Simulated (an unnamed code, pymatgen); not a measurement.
## MgPbF₄: Debye–Waller damping

```cif
data_sample
_cell_length_a 3.81761
_cell_length_b 3.81761
_cell_length_c 5.77902
_cell_angle_alpha 90.0000
_cell_angle_beta 90.0000
_cell_angle_gamma 90.0000
_space_group_name_H-M_alt 'P4/mmm'
_space_group_IT_number 123
loop_
_space_group_symop_operation_xyz
  'x,y,z'
  '-x,-y,-z'
  '-y,x,z'
  'y,-x,-z'
  '-x,-y,z'
  'x,y,-z'
  'y,-x,z'
  '-y,x,-z'
  'x,-y,-z'
  '-x,y,z'
  '-y,-x,-z'
  'y,x,z'
  '-x,y,-z'
  'x,-y,z'
  'y,x,-z'
  '-y,-x,z'
loop_
_atom_site_label
_atom_site_type_symbol
_atom_site_fract_x
_atom_site_fract_y
_atom_site_fract_z
_atom_site_occupancy
  Pb1 Pb 0.500000 0.500000 0.000000 1
  Mg1 Mg 0.000000 0.000000 0.500000 1
  F1 F 0.000000 0.500000 0.28633 1
```

A made-up structure: cell and coordinates come from a PBE relaxation of a made-up starting structure.

Calculated with pymatgen: kinematic powder X-ray diffraction, neutral independent atoms without anomalous dispersion, Lorentz-polarisation factor of an unpolarised beam without monochromator.

Radiation: X-rays of λ = 0.4592 Å; lines of intensity 0.5 or more, those present in all columns. Columns: (0) no thermal factor; (1) isotropic B of 0.42 Å² (Pb), 0.7 Å² (Mg) and 0.81 Å² (F); (2) isotropic B of 0.84 Å² (Pb), 1.4 Å² (Mg) and 1.62 Å² (F); (3) larger B, to be found. The cell is held.

| 2θ (°) | hkl | s² (Å⁻²) | I (0) | I (1) | I (2) | I (3) |
| --- | --- | --- | --- | --- | --- | --- |
| 4.55 | 001 | 0.0075 | 44.0 | 44.8 | 45.6 | 47.2 |
| 6.90 | 100 | 0.0172 | 45.2 | 45.6 | 46.0 | 46.9 |
| 8.27 | 101 | 0.0246 | 100.0 | 100.0 | 100.0 | 100.0 |
| 9.12 | 002 | 0.0299 | 9.2 | 9.2 | 9.3 | 9.4 |
| 9.76 | 110 | 0.0343 | 14.2 | 14.2 | 14.3 | 14.4 |
| 10.77 | 111 | 0.0418 | 38.1 | 37.7 | 37.2 | 36.2 |
| 11.44 | 102 | 0.0471 | 27.2 | 26.8 | 26.5 | 25.8 |
| 13.37 | 112 | 0.0642 | 49.2 | 47.0 | 44.9 | 41.0 |
| 13.69 | 003 | 0.0674 | 6.7 | 6.5 | 6.2 | 5.7 |
| 13.82 | 200 | 0.0686 | 23.5 | 22.3 | 21.2 | 19.2 |
| 14.55 | 201 | 0.0761 | 12.1 | 11.8 | 11.4 | 10.7 |
| 15.34 | 103 | 0.0845 | 20.5 | 19.5 | 18.4 | 16.6 |
| 15.46 | 210 | 0.0858 | 12.4 | 11.8 | 11.3 | 10.4 |
| 16.12 | 211 | 0.0933 | 35.8 | 33.6 | 31.6 | 28.0 |
| 16.58 | 202 | 0.0986 | 9.2 | 8.8 | 8.4 | 7.7 |
| 16.84 | 113 | 0.1017 | 5.8 | 5.7 | 5.5 | 5.1 |
| 17.97 | 212 | 0.1157 | 16.3 | 15.3 | 14.3 | 12.5 |
| 18.29 | 004 | 0.1198 | 4.2 | 3.8 | 3.5 | 2.9 |
| 19.50 | 203 | 0.1360 | 9.4 | 8.5 | 7.7 | 6.3 |
| 19.57 | 104 | 0.1369 | 6.4 | 5.9 | 5.4 | 4.6 |
| 19.59 | 220 | 0.1372 | 8.1 | 7.2 | 6.4 | 5.0 |
| 20.12 | 221 | 0.1447 | 5.1 | 4.7 | 4.3 | 3.7 |
| 20.70 | 213 | 0.1531 | 17.3 | 15.4 | 13.8 | 10.9 |
| 20.77 | 114 | 0.1541 | 6.2 | 5.6 | 5.1 | 4.2 |
| 20.79 | 300 | 0.1544 | 2.7 | 2.5 | 2.2 | 1.8 |
| 21.29 | 301 | 0.1619 | 8.0 | 7.0 | 6.2 | 4.9 |
| 21.64 | 222 | 0.1672 | 4.6 | 4.2 | 3.8 | 3.1 |
| 21.93 | 310 | 0.1715 | 4.2 | 3.8 | 3.5 | 2.9 |
| 22.41 | 311 | 0.1790 | 9.9 | 8.7 | 7.7 | 6.0 |
| 22.74 | 302 | 0.1843 | 4.2 | 3.7 | 3.3 | 2.6 |
| 22.99 | 204 | 0.1884 | 8.2 | 7.0 | 5.9 | 4.3 |
| 23.79 | 312 | 0.2015 | 16.4 | 13.6 | 11.4 | 8.0 |
| 23.96 | 105 | 0.2043 | 5.5 | 4.7 | 4.0 | 2.9 |
| 23.98 | 223 | 0.2046 | 4.9 | 4.2 | 3.6 | 2.6 |
| 24.03 | 214 | 0.2055 | 7.1 | 6.2 | 5.4 | 4.1 |
| 24.96 | 115 | 0.2215 | 4.9 | 4.1 | 3.4 | 2.4 |

**Question.** What mean B follows from the first and last columns?

ln(I/I₀) falls as −2B s², with s = sin θ/λ. The slope over the lines that keep I > 1.5 is -3.51 Å², so B ≈ 1.75 Å². The last column used isotropic B of 1.68 Å² (Pb), 2.8 Å² (Mg) and 3.24 Å² (F); the stronger scatterers weigh most. In terms of ⟨u²⟩ = B/8π², that is 0.0222 Å².

Measured cost of this study's runs, whether or not they are used above (MgPbF4), all on 4 threads of Arm Neoverse V1, shared host:

| program | run | level | atoms | k-mesh | cutoff | runs | wall time |
| --- | --- | --- | --- | --- | --- | --- | --- |
| pymatgen | X-ray powder pattern | – | – | – | – | 4 | 1.6 to 1.7 s each |
| unnamed code | cell relaxation | PBE | 6 | 7×7×5 | 420 eV | 1 | 9.7 s |

[Logs are printed without paths, hosts, clocks, repeated set-up lines and the standing remarks that a program may print on its own settings, such as how far it seeks lower states.]

[A formula made up here can match a known compound.]
